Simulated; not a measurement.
# 1T-NiI2 monolayer in a perpendicular field, part 2 of 3

Aim: how the 1T-NiI2 monolayer screens a field along its normal, and what the field does to its bands. A positive field points along +c.

Plane-wave DFT, PBE-D3(BJ), built-in PAW.

So far. Step 2 (Relaxation): The lattice constant a goes from 3.970 to 3.905 Å.

## Step 3: Atoms held, field 0

A sawtooth potential applies the field, turning back in the middle of the vacuum. With the dipole correction the typed value is the field outside the slab. The induced dipole is small, so the SCF threshold is tight.

The cell differs from the one that the last finished run ended in (c 35.803 → 21.033 Å).

input.yaml

```yaml
crystal:
  lattice:
    - [3.9052575992, 0.0, 0.0]
    - [-1.9526287996, 3.3820522892, 0.0]
    - [0.0, 0.0, 21.0332134326]
  atoms:
    - { symbol: I, position: [0.6666666667, 0.3333333333, 0.4278946738], spin: 0.22 }
    - { symbol: Ni, position: [0.0, 0.0, 0.5], spin: 1.26 }
    - { symbol: I, position: [0.3333333333, 0.6666666667, 0.5721053262], spin: 0.22 }
magnetization:
  spin_polarized: true
kpoints:
  mp_grid: { grid: [12, 12, 1] }
  band_path:
    path: [[0, 0, 0], [0.5, 0, 0], [0.33333333, 0.33333333, 0], [0, 0, 0]]
    npoints: 16
hamiltonian:
  xc: pbe
  dispersion: d3bj
scf:
  occupations: { method: fermi_dirac, width: 0.02585 }
  convergence: { dr2_threshold: 1.0e-10 }
efield:
  axis: 3
  dipole_correction: true
  ramp_position: 0.97
  ramp_width: 0.06
  amplitude: 0
output:
  dos: { projected: true, e_range: [-6, 5] }
  write_potential: true
  write_density: true
  volumetric_format: npy
  elf: true
```

The run is started by

```console
$ dft run input.yaml --threads 2 --pin off --max-ram 3072MiB --backend cpu --events-out ev --progress --plain --runs-dir out
```

Numbers of over 12 decimals in the logs are rounded to 6 here.

Output:

```text
[...]
Crystal: 3 atoms, lattice volume = 277.802 Å³
Basis set: ecut = 420 eV, 5519 PW (Γ)
Bands: 33, of which v1, the nominal top of the filled ones, is band 26 counted from 1 (25 counted from 0)
Symmetry: 6 space group operations
k-points: 19 of 144 (time reversal used)
[...]
Starting moments: Σ|m| = 1.7 μB on 3 of 3 sites
[...]
SCF iter   1: F=—  HF=-20865.074369 eV  |F-HF|=—  |Δ(HF+E_count)|=         —  Δρ=1.75e-2 (↑1.70e-2 ↓1.75e-2)  dr2=1.62e0  dr2_m=2.59e-1  M=1.982 μB ∫|m|=1.997 μB  β_m=1.00  ethr=3.03e-3  p=0.000 e·Å  D=2.96e-14 V/Å  ΔV_dip=-0.00 eV  dr2_dipole=3.68e-10  V_vac-E_F(+/−)=5.24/5.24 eV  ⟨swp⟩=1.0  Hψ=9065  notcnv=0
[...]
efield: sawtooth ramp at fractional position 0.9700 (set: `efield.ramp_position`, or a place that a band, a saddle search or an elastic batch's reference lends), width 0.0600; the density the first Hamiltonian is built on has a dipole p = 0.000 e·Å; the dipole correction subtracts the counter field D = 2.96e-14 V/Å, which shifts the + side's vacuum level by -0.00 eV against the − side's; the planar-averaged density in the ramp window peaks in size at 6.0e-6 e/Å³
[...]
spin=Collinear: LDOS preconditioning applied to the charge; magnetization (m = ρ↑ − ρ↓) channel mixes plain (no charge-response kernel on spin).
SCF iter   2: F=—  HF=-20865.764867 eV  |F-HF|=—  |Δ(HF+E_count)|=   6.90e-1  Δρ=8.05e-3 (↑8.05e-3 ↓7.35e-3)  dr2=2.24e-1  dr2_m=1.79e-2  M=2.000 μB ∫|m|=2.062 μB  β_m=1.00  ethr=3.03e-3  p=0.000 e·Å  D=3.05e-6 V/Å  ΔV_dip=-0.00 eV  dr2_dipole=1.17e-9  V_vac-E_F(+/−)=4.79/4.79 eV  ⟨swp⟩=3.8  Hψ=2591  notcnv=0  defer=21  κ⁻¹=1.0e0(r=1)
[...]
density mixer auto → broyden: gapped, with many states about μ (density of states about μ 0.76 of a free-electron gas's, 54 screened modes)
SCF iter   3: F=—  HF=-20866.310858 eV  |F-HF|=—  |Δ(HF+E_count)|=         —  Δρ=8.62e-3 (↑3.87e-3 ↓8.62e-3)  dr2=1.67e-1  dr2_m=3.34e-2  M=2.000 μB ∫|m|=2.084 μB  β_m=1.00  ethr=4.31e-4  p=-0.000 e·Å  D=-1.26e-6 V/Å  ΔV_dip=0.00 eV  dr2_dipole=7.08e-10  V_vac-E_F(+/−)=4.39/4.39 eV  ⟨swp⟩=3.1  Hψ=2075  notcnv=0  defer=59  κ⁻¹=1.0e0(r=1)
[...]
SCF iter  18: F=-20866.697514 eV  HF=-20866.697514 eV  |F-HF|=2.18e-11  |Δ(HF+E_count)|=  2.11e-10  Δρ=3.09e-8 (↑3.09e-8 ↓1.92e-8)  dr2=3.78e-12  dr2_m=1.48e-13  M=2.000 μB ∫|m|=2.085 μB  ethr=1.00e-12  p=-0.000 e·Å  D=-5.84e-10 V/Å  ΔV_dip=0.00 eV  dr2_dipole=5.19e-17  V_vac-E_F(+/−)=4.98/4.98 eV  ⟨swp⟩=10.7  Hψ=4737  notcnv=0
SCF 1 converged in 18 iterations: F = -20866.697514 eV  dr2 = 3.78e-12
[...]
this state was not tested for a lower state beside it, because the mixer in use, unlike msr1, does not test its closes by its own steps (another_mixer; see scf.mixing.algorithm and scf.lower_state_search)
NSCF: frozen V_eff on 49 k-points
efield: sawtooth ramp at fractional position 0.9700 (kept from the solve that this one continues, or follows in the run), width 0.0600; the density the first Hamiltonian is built on has a dipole p = -0.000 e·Å; the dipole correction subtracts the counter field D = -5.84e-10 V/Å, which shifts the + side's vacuum level by +0.00 eV against the − side's; the planar-averaged density in the ramp window peaks in size at 1.1e-6 e/Å³
SCF converged after 18 iterations
Magnetization: 1.9997 μB (26.9999 up, 25.0001 down)
Absolute magnetization: 2.0858 μB (∫|ρ↑−ρ↓|, with the PAW one-centre terms)
[...]
Per-site moments (μB) at R_I (Å): [(0.225476, 1.120890), (1.261766, 1.120890), (0.225476, 1.120890)]
Free energy (F): -20866.697514 eV
[...]
Internal energy: -20866.697462 eV  (E = F + TS)
E sigma→0 (E₀):  -20866.697488 eV
Entropy (-TS):   -0.000052 eV (-0.017 meV/atom)
Fermi energy:    -0.764609 eV
Dipole field:    D = -0.000000 V/Å  (p = -0.000000 e·Å, saw-weighted, corrected)
Work function:   Φ+ = 4.9776 eV   Φ− = 4.9776 eV
Levels:          The Fermi level and band energies are counted from a zero that moves with the ramp; work functions are not
[...]
--- Band table (eV; the first three rows and the last of 38) ---
  k-point 0 ↑: bands = [... 22 lower, -2.7254, -1.8067, -1.8067, -0.8955, -0.8955, 2.7775, 3.5450, 3.7892, ... 3 higher]
  k-point 1 ↑: bands = [... 22 lower, -2.6375, -2.0585, -1.8703, -1.1918, -0.9392, 3.0266, 3.8506, 3.9165, ... 3 higher]
  k-point 2 ↑: bands = [... 22 lower, -2.4897, -2.3825, -2.0571, -1.7625, -1.0275, 3.4545, 3.7487, 4.0409, ... 3 higher]
  k-point 18 ↓: bands = [... 22 lower, -2.2700, -1.9907, -1.9907, -0.4299, -0.4299, 3.1305, 5.3442, 5.3442, ... 3 higher]
```

Elapsed: 43 s, on 2 threads of Intel Xeon Platinum 8259CL at 2.50GHz (Skylake/Cascade Lake), shared host; peak memory 0.79 GiB.

This step gave:

```
total moment                      : 2.000 μB
site moments                      : 0.2255, 1.262, 0.2255 μB
dipole along the normal           : -1.35e-8 e·Å
gap along the path                : 0.2873 eV
ionisation energy, upper face     : 5.108 eV
electron affinity, upper face     : 4.821 eV
gap, the smaller of path and mesh : 0.2872 eV
```

Running mean over a fixed 2.8 Å (it still follows the layers) of the planar mean; the ramp of the sawtooth is left out. Electron's electrostatic potential energy less the Fermi level against z:

```
z (Å)  electron's electrostatic potential energy less the Fermi level (eV)
  3.0                                                                 4.98
  3.5                                                                 4.98
  4.0                                                                 4.98
  4.5                                                                 4.98
  5.0                                                                 4.97
  5.5                                                                 4.96
  6.0                                                                 4.91
  6.5                                                                 4.69
  7.0                                                                 3.86
  7.5                                                                 2.55
  8.0                                                                 1.22
  8.5                                                               -0.318
  9.0                                                                -2.11
  9.5                                                                -3.78
 10.0                                                                -4.30
 10.5                                                                -4.47
 11.0                                                                -4.32
 11.5                                                                -3.84
 12.0                                                                -2.24
 12.5                                                               -0.426
 13.0                                                                 1.12
 13.5                                                                 2.47
 14.0                                                                 3.77
 14.5                                                                 4.66
 15.0                                                                 4.90
 15.5                                                                 4.96
 16.0                                                                 4.97
 16.5                                                                 4.98
 17.0                                                                 4.98
 17.5                                                                 4.98
 18.0                                                                 4.98
```

The density of states has structure finer than the step of the table below, so its rows give means over 0.25 eV, whole bins alone (the curve runs from -6 to 2.13 eV). Peaks (eV: height): total -3.850: 8.55, -3.570: 8.76, -2.690: 12.3, -2.220: 12.9, -1.480: 11.7, 0.310: 10.3, 0.590: 10.4; up -3.850: 7.94, -3.660: 7.48, -3.570: 8.11, -2.220: 11.3, -1.890: 5.81, -0.950: 5.34, -0.680: 4.97; down -2.940: 4.07, -2.690: 9.95, -1.480: 11.0, -1.340: 7.54, -1.200: 6.60, 0.310: 10.3, 0.590: 10.4.

The density of states by energy, zero at the Fermi level of the run, which the smearing sets inside the gap; means over each step; values in states/eV a cell:

```
energy (eV)   total      up    down
      -5.75   0.127   0.127       0
      -5.50    1.07   0.780   0.289
      -5.25    1.93    1.11   0.824
      -5.00    1.80   0.795    1.01
      -4.75    2.97    2.10   0.868
      -4.50    3.89    2.07    1.83
      -4.25    2.62   0.916    1.71
      -4.00    2.40    1.68   0.716
      -3.75    4.58    3.98   0.599
      -3.50    2.58    1.81   0.771
      -3.25    2.79   0.996    1.79
      -3.00    3.74    1.68    2.06
      -2.75    6.95    2.28    4.67
      -2.50    3.80    1.44    2.36
      -2.25    6.42    4.62    1.80
      -2.00    5.23    3.97    1.26
      -1.75    4.09    3.10   0.989
      -1.50    5.28    1.03    4.24
      -1.25    5.93   0.778    5.16
      -1.00    5.16    2.62    2.54
      -0.75    2.99    2.69   0.302
      -0.50    2.02    2.02       0
      -0.25   0.596   0.596       0
       0.00  9.4e-4  9.4e-4       0
       0.25    3.03       0    3.03
       0.50    3.67       0    3.67
       0.75    2.05       0    2.05
       1.00  0.0984       0  0.0984
       1.25       0       0       0
```

Projected DOS per atom over height of the atomic layer and energy from the Fermi level. Layers: I Ni I from below.

Values in states/eV, 22 rows by 3 columns, each cell a mean:
```
0.00 0.00 0.00
0.00 0.00 0.00
0.00 0.00 0.00
0.19 0.40 0.19
0.67 1.96 0.67
0.21 0.79 0.21
0.23 0.15 0.23
0.89 0.69 0.89
1.21 2.26 1.21
0.62 5.11 0.62
0.96 2.18 0.96
0.80 4.30 0.80
1.14 2.08 1.14
1.78 1.82 1.78
0.98 0.74 0.98
1.06 1.48 1.06
0.75 1.86 0.75
1.16 0.50 1.16
1.47 0.60 1.47
0.67 0.48 0.67
0.47 0.35 0.47
0.03 0.02 0.03
```
Columns: height of the atomic layer (Å) from 9 to 12.0; rows upwards: energy from the Fermi level (eV) from -5.96 to 2.14.

Projected DOS per atom, spin up over height of the atomic layer and energy from the Fermi level. Layers: I Ni I from below.

Ten even steps from '0' (0.00 states/eV) to '9' (3.79 states/eV), each cell a mean:
```
000
000
000
000
000
000
000
212
212
000
141
090
030
111
010
232
141
000
202
000
000
000
```
Columns: height of the atomic layer (Å) from 9 to 12.0; rows upwards: energy from the Fermi level (eV) from -5.96 to 2.14.

Projected DOS per atom, spin down over height of the atomic layer and energy from the Fermi level. Layers: I Ni I from below.

Ten even steps from '_' (0.00 states/eV) to '@' (4.90 states/eV), each cell a mean:
```
______
______
______
______
..==..
__..__
______
______
__--__
__@@__
__..__
__..__
......
::::::
..__..
______
______
..__..
______
______
______
______
```
Columns: height of the atomic layer (Å) from 9 to 12.0; rows upwards: energy from the Fermi level (eV) from -5.96 to 2.14.

Deep bands are left out, so band numbers here count from the lowest band kept and differ from the log's. The electronic bands at the labelled points (eV, zero at the Fermi level of the run, which the smearing sets inside the gap; # counts the bands kept):

```
  point  up #8  up #9  up #10  up #11  down #8  down #9  down #10  down #11
      Γ  -1.04  -1.04   -0.13   -0.13    -0.79    -0.79      0.93      0.93
halfway  -1.75  -1.57   -1.10   -0.34    -1.10    -1.03      0.22      0.77
      M  -2.20  -2.08   -0.68   -0.41    -1.36    -1.35      0.60      0.74
halfway  -2.08  -1.94   -0.94   -0.74    -1.30    -1.25      0.35      0.55
      K  -1.93  -1.93   -1.02   -1.02    -1.23    -1.23      0.33      0.33
halfway  -1.85  -1.57   -0.96   -0.75    -1.16    -1.03      0.32      0.48
      Γ  -1.04  -1.04   -0.13   -0.13    -0.79    -0.79      0.93      0.93
```

Spin density in the ca plane at fractional y = 0.000, with atoms of Ni within 0.2 Å of it.

Values in units of 1e-1 e/Å³, 6 rows by 16 columns, each cell a mean:
```
0.0 0.0 0.0 0.0 0.0 0.0 0.0 0.0 5.1 4.8 0.0 0.0 0.0 0.0 0.0 0.0
0.0 0.0 0.0 0.0 0.0 0.0 0.1 0.1 0.1 0.1 0.1 0.1 0.0 0.0 0.0 0.0
0.0 0.0 0.0 0.0 0.0 0.0 0.1 0.3 0.0 0.0 0.3 0.1 0.0 0.0 0.0 0.0
0.0 0.0 0.0 0.0 0.0 0.0 0.1 0.2 0.0 0.0 0.2 0.1 0.0 0.0 0.0 0.0
0.0 0.0 0.0 0.0 0.0 0.0 0.0 0.0 0.4 0.4 0.0 0.0 0.0 0.0 0.0 0.0
0.0 0.0 0.0 0.0 0.0 0.0 0.0 0.0 9.1 8.4 0.0 0.0 0.0 0.0 0.0 0.0
```
Columns run along c (16.0 Å, from fractional 0.08 to 0.84 of the cell), rows up along a (3.9 Å). Atoms in or near the plane, at fractional coordinates: Ni at (0.50, 0.00).

Electrostatic potential energy in the ca plane at fractional y = 0.000, with atoms of Ni within 0.2 Å of it. With pseudopotentials it is smooth inside the atoms' cores, unlike the true potential.

Values in eV, 6 rows by 16 columns, each cell a mean:
```
  4   4   4   4   4   4   4   1 -17 -16   2   4   4   4   4   4
  4   4   4   4   4   4   3   0  -3  -3   0   3   4   4   4   4
  4   4   4   4   4   4   1  -5   0   0  -5   1   4   4   4   4
  4   4   4   4   4   4   1  -4   0   0  -4   1   4   4   4   4
  4   4   4   4   4   4   3   1  -7  -7   1   3   4   4   4   4
  4   4   4   4   4   4   4   1 -18 -18   1   4   4   4   4   4
```
Columns run along c (16.0 Å, from fractional 0.08 to 0.84 of the cell; values clipped at the 3rd and 97th percentile), rows up along a (3.9 Å). Atoms in or near the plane, at fractional coordinates: Ni at (0.50, 0.00).

Valence density in the ca plane at fractional y = 0.000, with atoms of Ni within 0.2 Å of it. It is the smooth field of the valence electrons, not physical close to the nuclei.

Ten steps, logarithmic in the rise over the least value, from '0' (0 e/Å³) to '9' (45 e/Å³), each cell a mean:
```
00000000000000000000002687310000000000000000
00000000000000000000001243100000000000000000
00000000000000000000000011000000000000000000
00000000000000000001110000011100000000000000
00000000000000000001111000011110000000000000
00000000000000000001110000011100000000000000
00000000000000000000110000001000000000000000
00000000000000000000000121100000000000000000
00000000000000000000001465200000000000000000
00000000000000000000002798410000000000000000
```
Columns run along c (16.0 Å, from fractional 0.08 to 0.84 of the cell), rows up along a (3.9 Å). Atoms in or near the plane, at fractional coordinates: Ni at (0.50, 0.00).

The gap is 0.29 eV, with the valence edge 5.11 eV and the conduction edge 4.82 eV under the upper vacuum level. Spin-orbit coupling, left out in this run, matters for the bands of elements this heavy.

(Continued in part 3 of 3.)

[Logs are printed without paths, hosts, clocks, repeated set-up lines and the standing remarks that a program may print on its own settings, such as how far it seeks lower states.]

[Hosts, paths, dates, database ids (printed as entryN), source tags and the programs' standing remarks are cut or masked in the printed files.]

[Maps of the electrostatic potential energy from the program leave out the sawtooth potential of an applied field or a dipole correction, so their vacuum need not be flat; planar profiles and work functions include it.]
